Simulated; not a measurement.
**H on Mo(110): change of the work function**

Aim: the work function of Mo(110) at several coverages of H (hollow site), and the dipole that each adsorbate carries.

Program: an electronic-structure code. Level of theory: plane-wave DFT, PBE, built-in PAW. Results are calculated unless marked as measured.

This is a report of a sequence of runs, with most program output left out.

### 1. The structure

The cell holds 4 atoms: 4 Mo. Cell: a = 2.728 Å, b = 2.728 Å, c = 24.682 Å, α = 90.0°, β = 90.0°, γ = 70.5°. Vacuum lies along c.

### 2. The clean slab

The bare slab comes first, as the zero from which every change is counted. The two lowest layers are held at bulk places and the upper ones relax. The dipole correction removes the false field that a one-sided slab makes across the periodic vacuum, so each face gets a flat vacuum level of its own.

File input.yaml:

```yaml
crystal:
  lattice:
    - [2.2273863607, -1.575, 0.0]
    - [2.2273863607, 1.575, 0.0]
    - [0.0, 0.0, 24.6821590822]
  atoms:
    - { symbol: Mo, position: [0.0, 0.0, 0.3646358477] }
    - { symbol: Mo, position: [0.5, 0.5, 0.4548786159] }
    - { symbol: Mo, position: [0.0, 0.0, 0.5451213841] }
    - { symbol: Mo, position: [0.5, 0.5, 0.6353641523] }
kpoints:
  mp_grid: { grid: [12, 12, 1] }
hamiltonian:
  xc: pbe
scf:
  occupations: { method: fermi_dirac, width: 0.1 }
  convergence: { dr2_threshold: 1.0e-08 }
efield:
  axis: 3
  dipole_correction: true
  ramp_position: 0.97
  ramp_width: 0.06
relax:
  f_tol: 0.02
  max_steps: 60
  constraints: [{ sites: [0, 1] }]
output:
  write_potential: true
  write_density: true
  volumetric_format: npy
```

On the command line:

```console
$ dft run input.yaml --threads 4 --pin off --max-ram 16384MiB --backend cpu --events-out ev --progress --plain --runs-dir out
```

Elapsed: 26 s, on 4 threads of Arm Neoverse V1, shared host; peak memory 0.59 GiB.

The steps of the relaxation:

| step | energy less that of the first step (eV) | largest force component (eV/Å) |
| --- | --- | --- |
| 1 | 0.0000 | 0.6071 |
| 2 | 0.0156 | 0.8030 |
| 3 | -0.0210 | 0.1718 |
| 4 | -0.0224 | 0.0062 |

Relaxation step 2 was tried and not accepted.

Forces are held to the 4 operations that the run works with; a distortion that breaks them can't arise in this run.

The atoms that moved most (Å):

| atom | dx | dy | dz | length |
| --- | --- | --- | --- | --- |
| Mo4 | 0.000 | 0.000 | -0.059 | 0.059 |
| Mo3 | 0.000 | 0.000 | 0.022 | 0.022 |

Final coordinates:

```cif
data_structure
_symmetry_space_group_name_H-M 'P 1'
_symmetry_Int_Tables_number 1
_cell_length_a 2.7280
_cell_length_b 2.7280
_cell_length_c 24.6822
_cell_angle_alpha 90.000
_cell_angle_beta 90.000
_cell_angle_gamma 70.529
_cell_volume 173.18
loop_
_atom_site_label
_atom_site_type_symbol
_atom_site_fract_x
_atom_site_fract_y
_atom_site_fract_z
_atom_site_occupancy
Mo1 Mo 0.00000 0.00000 0.36464 1
Mo2 Mo 0.50000 0.50000 0.45488 1
Mo3 Mo 0.00000 0.00000 0.54602 1
Mo4 Mo 0.50000 0.50000 0.63297 1
```

This step gave:

```yaml
energy_at_zero_smearing: -19821.6053 eV
work_function_upper_face: 4.598 eV
work_function_lower_face: 4.696 eV
dipole_along_the_normal: 0.003789 e·Å
step_between_the_vacuum_levels: -0.09771 eV
```

Running mean over 2.227 Å of the planar mean; the ramp of the sawtooth is left out. Electron's electrostatic potential energy less the Fermi level against z:

| z (Å) | electron's electrostatic potential energy less the Fermi level (eV) |
| --- | --- |
| 4 | 4.69 |
| 5 | 4.68 |
| 6 | 4.55 |
| 7 | 3.21 |
| 8 | -5.98 |
| 9 | -12.4 |
| 10 | -12.7 |
| 11 | -12.9 |
| 12 | -12.7 |
| 13 | -12.8 |
| 14 | -13.4 |
| 15 | -13.3 |
| 16 | -11.5 |
| 17 | -1.49 |
| 18 | 3.99 |
| 19 | 4.54 |
| 20 | 4.59 |
| 21 | 4.60 |

The relaxation took 4 steps and lowered the energy by 0.022 eV; the largest force on the free atoms ends at 0.0062 eV/Å.

The work function of the upper face is 4.60 eV.

### 3. Adsorbate added, k-mesh 4×4×1, coverage 0.111 ML

System of this step: Mo36H (H/Mo(110)). The cell holds 37 atoms: 36 Mo and 1 H. Cell: a = 8.184 Å, b = 8.184 Å, c = 25.779 Å, α = 90.0°, β = 90.0°, γ = 70.5°. Vacuum lies along c.

The clean slab as it ended is repeated in the plane and the adsorbate is set on one face; the cell's size fixes the coverage, and the k-mesh shrinks with it to keep the sampling density about even. Adsorbate and upper layers relax, since the dipole depends on the height.

File input.yaml:

```yaml
crystal:
  lattice:
    - [6.6821590821, -4.725, 0.0]
    - [6.6821590821, 4.725, 0.0]
    - [0.0, 0.0, 25.7793793955]
  atoms:
    - { symbol: Mo, position: [0.0, 0.0, 0.3491162398] }
    - { symbol: Mo, position: [0.1666666667, 0.1666666667, 0.4355181011] }
    - { symbol: Mo, position: [0.0, 0.0, 0.522782411] }
    - { symbol: Mo, position: [0.1666666667, 0.1666666667, 0.606033125] }
    - { symbol: Mo, position: [0.0, 0.3333333333, 0.3491162398] }
    - { symbol: Mo, position: [0.1666666667, 0.5, 0.4355181011] }
    - { symbol: Mo, position: [0.0, 0.3333333333, 0.522782411] }
    - { symbol: Mo, position: [0.1666666667, 0.5, 0.606033125] }
[... 25 atom lines left out ...]
    - { symbol: Mo, position: [0.8333333333, 0.8333333333, 0.4355181011] }
    - { symbol: Mo, position: [0.6666666667, 0.6666666667, 0.522782411] }
    - { symbol: Mo, position: [0.8333333333, 0.8333333333, 0.606033125] }
    - { symbol: H, position: [0.28, 0.28, 0.6508837602] }
kpoints:
  mp_grid: { grid: [4, 4, 1] }
hamiltonian:
  xc: pbe
scf:
  occupations: { method: fermi_dirac, width: 0.1 }
  convergence: { dr2_threshold: 1.0e-08 }
efield:
  axis: 3
  dipole_correction: true
  ramp_position: 0.97
  ramp_width: 0.06
relax:
  f_tol: 0.02
  max_steps: 60
  constraints:
    - { sites: [0, 1, 4, 5, 8, 9, 12, 13, 16, 17, 20, 21, 24, 25, 28, 29, 32, 33] }
output:
  write_potential: true
  write_density: true
  volumetric_format: npy
```

Run time: 11 min. Hardware: 4 threads; peak memory 8.9 GiB.

The steps of the relaxation:

```
step  energy less that of the first step (eV)  largest force component (eV/Å)
   1                                   0.0000                          0.3171
   2                                   0.0084                          0.3176
   3                                  -0.0209                          0.0443
   4                                  -0.0217                          0.0153
```

Relaxation step 2 was tried and not accepted.

Forces are held to the 2 operations that the run works with; a distortion that breaks them can't arise in this run.

The atoms that moved most (Å):

```csv
atom,dx,dy,dz,length
H37,0.045,0.000,-0.020,0.050
Mo8,0.014,-0.009,0.027,0.032
Mo16,0.014,0.009,0.027,0.032
Mo20,0.028,0.000,-0.005,0.029
Mo4,-0.014,0.000,0.015,0.020
Mo36,0.010,0.000,-0.005,0.011
Mo27,0.004,-0.006,-0.004,0.008
Mo11,0.004,0.006,-0.004,0.008
```

Final coordinates:

```xyz
37
Lattice="6.6822 -4.7250 0.0000 6.6822 4.7250 0.0000 0.0000 0.0000 25.7794" Properties=species:S:1:pos:R:3
Mo    0.0000    0.0000    9.0000
Mo    2.2274    0.0000   11.2274
Mo   -0.0013    0.0000   13.4725
Mo    2.2135    0.0000   15.6378
Mo    2.2274    1.5750    9.0000
Mo    4.4548    1.5750   11.2274
Mo    2.2258    1.5749   13.4797
Mo    4.4687    1.5661   15.6504
Mo    4.4548    3.1500    9.0000
Mo    6.6822    3.1500   11.2274
Mo    4.4588    3.1557   13.4733
Mo    6.6824    3.1449   15.6278
Mo    2.2274   -1.5750    9.0000
Mo    4.4548   -1.5750   11.2274
Mo    2.2258   -1.5749   13.4797
Mo    4.4687   -1.5661   15.6504
Mo    4.4548    0.0000    9.0000
Mo    6.6822    0.0000   11.2274
Mo    4.4580    0.0000   13.4775
Mo    6.7104    0.0000   15.6185
Mo    6.6822    1.5750    9.0000
Mo    8.9095    1.5750   11.2274
Mo    6.6830    1.5779   13.4745
Mo    8.9120    1.5760   15.6215
Mo    4.4548   -3.1500    9.0000
Mo    6.6822   -3.1500   11.2274
Mo    4.4588   -3.1557   13.4733
Mo    6.6824   -3.1449   15.6278
Mo    6.6822   -1.5750    9.0000
Mo    8.9095   -1.5750   11.2274
Mo    6.6830   -1.5779   13.4745
Mo    8.9120   -1.5760   15.6215
Mo    8.9095    0.0000    9.0000
Mo   11.1369    0.0000   11.2274
Mo    8.9115    0.0000   13.4749
Mo   11.1473    0.0000   15.6182
H     3.7875    0.0000   16.7598
```

Numbers from this step:

```
energy at zero smearing        : -178411.0373 eV
work function, upper face      : 4.607 eV
work function, lower face      : 4.684 eV
dipole along the normal        : 0.02704 e·Å
step between the vacuum levels : -0.07749 eV
```

Running mean over 2.227 Å of the planar mean; the ramp of the sawtooth is left out. Electron's electrostatic potential energy less the Fermi level against z:

z (Å), electron's electrostatic potential energy less the Fermi level (eV) and a bar from the least value:
```
      3.5        4.7 ##############################
      4.0        4.7 ##############################
      4.5        4.7 ##############################
      5.0        4.7 ##############################
      5.5        4.6 ##############################
      6.0        4.5 ##############################
      6.5        4.2 #############################
      7.0        3.2 ############################
      7.5       -0.1 ######################
      8.0       -6.0 ############
      8.5      -10.8 #####
      9.0      -12.4 ##
      9.5      -12.6 ##
     10.0      -12.7 #
     10.5      -12.8 #
     11.0      -12.9 #
     11.5      -12.9 #
     12.0      -12.7 #
     12.5      -12.7 #
     13.0      -12.8 #
     13.5      -13.0 #
     14.0      -13.3 
     14.5      -13.6 
     15.0      -13.3 #
     15.5      -12.8 #
     16.0      -11.7 ###
     16.5       -7.7 ##########
     17.0       -1.7 ####################
     17.5        2.5 ##########################
     18.0        3.9 #############################
     18.5        4.4 ##############################
     19.0        4.5 ##############################
     19.5        4.6 ##############################
     20.0        4.6 ##############################
     20.5        4.6 ##############################
     21.0        4.6 ##############################
     21.5        4.6 ##############################
     22.0        4.6 ##############################
     22.5        4.6 ##############################
```

The relaxation took 4 steps and lowered the energy by 0.022 eV; the largest force on the free atoms ends at 0.015 eV/Å.

The covered face has 4.61 eV, +0.01 eV against the clean one; the bare back face has moved by -0.01 eV, a measure of how thin the slab is.

### 4. The covered slab, k-mesh 6×6×1, coverage 0.25 ML

System of this step: Mo16H (H/Mo(110)). The cell holds 17 atoms: 16 Mo and 1 H. Cell: a = 5.456 Å, b = 5.456 Å, c = 25.779 Å, α = 90.0°, β = 90.0°, γ = 70.5°. Vacuum lies along c.

Another coverage, to see how the dipoles act on each other as their distance changes.

File input.yaml:

```yaml
crystal:
  lattice:
    - [4.4547727214, -3.15, 0.0]
    - [4.4547727214, 3.15, 0.0]
    - [0.0, 0.0, 25.7793793955]
  atoms:
    - { symbol: Mo, position: [0.0, 0.0, 0.3491162398] }
    - { symbol: Mo, position: [0.25, 0.25, 0.4355181011] }
    - { symbol: Mo, position: [0.0, 0.0, 0.522782411] }
    - { symbol: Mo, position: [0.25, 0.25, 0.606033125] }
    - { symbol: Mo, position: [0.0, 0.5, 0.3491162398] }
    - { symbol: Mo, position: [0.25, 0.75, 0.4355181011] }
    - { symbol: Mo, position: [0.0, 0.5, 0.522782411] }
    - { symbol: Mo, position: [0.25, 0.75, 0.606033125] }
    - { symbol: Mo, position: [0.5, 0.0, 0.3491162398] }
    - { symbol: Mo, position: [0.75, 0.25, 0.4355181011] }
    - { symbol: Mo, position: [0.5, 0.0, 0.522782411] }
    - { symbol: Mo, position: [0.75, 0.25, 0.606033125] }
    - { symbol: Mo, position: [0.5, 0.5, 0.3491162398] }
    - { symbol: Mo, position: [0.75, 0.75, 0.4355181011] }
    - { symbol: Mo, position: [0.5, 0.5, 0.522782411] }
    - { symbol: Mo, position: [0.75, 0.75, 0.606033125] }
    - { symbol: H, position: [0.42, 0.42, 0.6508837602] }
kpoints:
  mp_grid: { grid: [6, 6, 1] }
hamiltonian:
  xc: pbe
scf:
  occupations: { method: fermi_dirac, width: 0.1 }
  convergence: { dr2_threshold: 1.0e-08 }
efield:
  axis: 3
  dipole_correction: true
  ramp_position: 0.97
  ramp_width: 0.06
relax:
  f_tol: 0.02
  max_steps: 60
  constraints: [{ sites: [0, 1, 4, 5, 8, 9, 12, 13] }]
output:
  dos: { projected: true, e_range: [-8, 4] }
  write_potential: true
  write_density: true
  volumetric_format: npy
  elf: true
```

Wall time 3.6 min (4 threads); peak memory 2.7 GiB; 14 min of CPU time.

Step by step:

```csv
step,energy less that of the first step (eV),largest force component (eV/Å)
1,0.0000,0.3056
2,0.0026,0.3315
3,-0.0256,0.1019
4,-0.0270,0.0348
5,-0.0271,0.0159
```

Relaxation step 2 was tried and not accepted.

Forces are held to the 2 operations that the run works with; a distortion that breaks them can't arise in this run.

The atoms that moved most (Å):

```
atom      dx      dy      dz  length
 H17   0.069   0.000  -0.043   0.081
Mo12   0.025  -0.003   0.026   0.036
 Mo8   0.025   0.003   0.026   0.036
 Mo4  -0.024   0.000   0.022   0.033
Mo16   0.027   0.000  -0.011   0.029
 Mo3   0.009   0.000  -0.015   0.018
```

The relaxed structure:

```
Mo H
1.0
     4.45477   -3.15000    0.00000
     4.45477    3.15000    0.00000
     0.00000    0.00000   25.77938
Mo H
16 1
Direct
  0.00000 0.00000 0.34912
  0.25000 0.25000 0.43552
  0.00106 0.00106 0.52221
  0.24730 0.24730 0.60689
  0.00000 0.50000 0.34912
  0.25000 0.75000 0.43552
  0.00049 0.49962 0.52289
  0.25230 0.75336 0.60703
  0.50000 0.00000 0.34912
  0.75000 0.25000 0.43552
  0.49962 0.00049 0.52289
  0.75336 0.25230 0.60703
  0.50000 0.50000 0.34912
  0.75000 0.75000 0.43552
  0.50008 0.50008 0.52285
  0.75305 0.75305 0.60560
  0.42775 0.42775 0.64923
```

This step gave:

```yaml
energy_at_zero_smearing: -79303.0342 eV
work_function_upper_face: 4.595 eV
work_function_lower_face: 4.669 eV
dipole_along_the_normal: 0.01150 e·Å
step_between_the_vacuum_levels: -0.07414 eV
```

The density of states has structure finer than the step of the table below, so its rows give means over 0.2 eV, whole bins alone (the curve runs from -8 to 1.41 eV). Peaks (eV: height): -3.13: 27.7, -2.95: 27.9, -2.74: 47.2, -2.44: 29.6, -2.23: 30.4, -1.59: 33.2, 1.02: 29.1.

Table of density of states by energy, zero at the Fermi level; means over each step:

| energy (eV) | density of states (states/eV a cell) |
| --- | --- |
| -7.2 | 0 |
| -7.0 | 0.0355 |
| -6.8 | 0.875 |
| -6.6 | 1.00 |
| -6.4 | 1.19 |
| -6.2 | 2.47 |
| -6.0 | 3.90 |
| -5.8 | 4.05 |
| -5.6 | 1.55 |
| -5.4 | 2.25 |
| -5.2 | 3.00 |
| -5.0 | 7.41 |
| -4.8 | 14.6 |
| -4.6 | 15.2 |
| -4.4 | 17.5 |
| -4.2 | 16.7 |
| -4.0 | 17.6 |
| -3.8 | 25.5 |
| -3.6 | 20.4 |
| -3.4 | 17.6 |
| -3.2 | 23.3 |
| -3.0 | 23.7 |
| -2.8 | 27.1 |
| -2.6 | 19.1 |
| -2.4 | 19.1 |
| -2.2 | 23.8 |
| -2.0 | 18.1 |
| -1.8 | 23.6 |
| -1.6 | 24.5 |
| -1.4 | 20.7 |
| -1.2 | 18.1 |
| -1.0 | 14.5 |
| -0.8 | 13.6 |
| -0.6 | 12.8 |
| -0.4 | 13.3 |
| -0.2 | 12.3 |
| 0.0 | 13.9 |
| 0.2 | 16.0 |
| 0.4 | 19.9 |
| 0.6 | 20.6 |
| 0.8 | 21.2 |
| 1.0 | 25.8 |
| 1.2 | 23.9 |

Projected DOS per atom over height of the atomic layer and energy from the Fermi level. Layers: Mo4 Mo4 Mo4 Mo4 H from below.

Values in states/eV, 22 rows by 5 columns, each cell a mean:
```
1.40 1.57 1.50 1.41 0.03
1.42 1.20 1.20 1.34 0.03
1.36 0.92 0.85 1.28 0.04
1.08 0.54 0.50 1.03 0.04
1.23 0.49 0.46 0.95 0.06
1.22 0.56 0.54 1.21 0.07
1.77 0.91 0.86 1.51 0.07
1.56 1.18 1.19 1.52 0.10
1.38 1.17 1.15 1.38 0.12
1.49 1.44 1.29 1.27 0.08
1.00 1.71 1.87 1.15 0.12
1.17 1.28 1.26 1.14 0.08
1.15 1.43 1.33 1.15 0.05
0.57 1.47 1.52 0.64 0.06
0.39 1.18 1.32 0.40 0.04
0.09 0.28 0.31 0.10 0.10
0.04 0.14 0.10 0.20 0.62
0.04 0.11 0.11 0.33 0.85
0.01 0.04 0.07 0.10 0.17
0.00 0.02 0.03 0.03 0.04
0.00 0.00 0.00 0.00 0.00
0.00 0.00 0.00 0.00 0.00
```
Columns: height of the atomic layer (Å) from 9 to 16.7 (not evenly spaced); rows upwards: energy from the Fermi level (eV) from -7.96 to 1.34.

Valence density in the ca plane at fractional y = 0.000, with atoms of Mo within 0.2 Å of it. It is the smooth field of the valence electrons, not physical close to the nuclei.

Ten steps, logarithmic in the rise over the least value, from '0' (0.0 e/Å³) to '9' (6.5 e/Å³), each cell a mean:
```
58998533333358998643333211000000000000000000
46886433333346887433333211000000000000000000
34554333333334554333433211000000000000000000
23443333443333443333443211000000000000000000
34554333333334554333433211000000000000000000
46886433333346887533333210000000000000000000
58998533333358999643332210000000000000000000
59999643333358999643332210000000000000000000
47997533333347998533333210000000000000000000
35665433333335675433433211000000000000000000
23443333443333444333443211000000000000000000
23444333443333444333443211000000000000000000
35775433333335775433433211000000000000000000
48998533333347998543333211000000000000000000
59999643333358999643333211000000000000000000
```
Columns run along c (16.0 Å, from fractional 0.32 to 0.94 of the cell), rows up along a (5.5 Å). Atoms in or near the plane, at fractional coordinates: Mo at (0.35, 0.00), Mo at (0.52, 0.00), Mo at (0.35, 0.50), Mo at (0.52, 0.50).

Electrostatic potential energy in the ca plane at fractional y = 0.000, with atoms of Mo within 0.2 Å of it. With pseudopotentials it is smooth inside the atoms' cores, unlike the true potential.

Ten even steps from '0' (-68 eV) to '9' (9 eV), each cell a mean:
```
62002799999973002699999999999999999999999999
85335899999986335899999999999999999999999999
98778999999998778999999999999999999999999999
99889999889999889999889999999999999999999999
98778999999998778999999999999999999999999999
85335899999986335799999999999999999999999999
62002699999973001689999999999999999999999999
61001699999972001589999999999999999999999999
73113799999984113799999999999999999999999999
87557899999997557899999999999999999999999999
99889999889999888999889999999999999999999999
98888999889999888999889999999999999999999999
87557899999987556899999999999999999999999999
73113799999984103799999999999999999999999999
61001699999972001589999999999999999999999999
```
Columns run along c (16.0 Å, from fractional 0.32 to 0.94 of the cell; values clipped at the 3rd and 97th percentile), rows up along a (5.5 Å). Atoms in or near the plane, at fractional coordinates: Mo at (0.35, 0.00), Mo at (0.52, 0.00), Mo at (0.35, 0.50), Mo at (0.52, 0.50).

ELF in the ca plane at fractional y = 0.000, with atoms of Mo within 0.2 Å of it. It is the smooth field of the valence electrons, not physical close to the nuclei.

Ten even steps from '0' (0.00) to '9' (0.74), each cell a mean:
```
59889445445438889535445665321000000000000000
26886354334425896345445554310000000000000000
33443454344543443354445554310000000000000000
54434554444554334554445554210000000000000000
33443454344543443354345554210000000000000000
26996355334435896344344554210000000000000000
59889445445438889535445554210000000000000000
59669545445449769635445554210000000000000000
38997345445437998435445554210000000000000000
24664354334533664344445554210000000000000000
44433554444554333554445554210000000000000000
44433454444554333564445554310000000000000000
24764354334533674355445554310000000000000000
38998345445437998445445554321000000000000000
69669545445449769645555665321000000000000000
```
Columns run along c (16.0 Å, from fractional 0.32 to 0.94 of the cell), rows up along a (5.5 Å). Atoms in or near the plane, at fractional coordinates: Mo at (0.35, 0.00), Mo at (0.52, 0.00), Mo at (0.35, 0.50), Mo at (0.52, 0.50).

The relaxation took 5 steps and lowered the energy by 0.027 eV; the largest force on the free atoms ends at 0.016 eV/Å.

By hand: a sheet of dipoles makes a step −p/(ε₀A) in the electron's potential. With e/ε₀ = 180.95 V·Å, p = 0.01150 e·Å and A = 28.07 Å², that is −180.95 × (0.01150) / 28.07 = -0.074 eV, and the two vacuum levels of the run differ by -0.074 eV.

The covered face has 4.60 eV, -0.00 eV against the clean one; the bare back face has moved by -0.03 eV, a measure of how thin the slab is.

[end of part 1 of 2]

[Logs are printed without paths, hosts, clocks, repeated set-up lines and the standing remarks that a program may print on its own settings, such as how far it seeks lower states.]

[Hosts, paths, dates, database ids (printed as entryN), source tags and the programs' standing remarks are cut or masked in the printed files.]

[Maps of the electrostatic potential energy from the program leave out the sawtooth potential of an applied field or a dipole correction, so their vacuum need not be flat; planar profiles and work functions include it.]

[The density of states shown here was stored with 400 of the rows of the run's finer table, so its peaks can read low, often by over a quarter, or be missed, and its means over a window can be off by a tenth or more.]
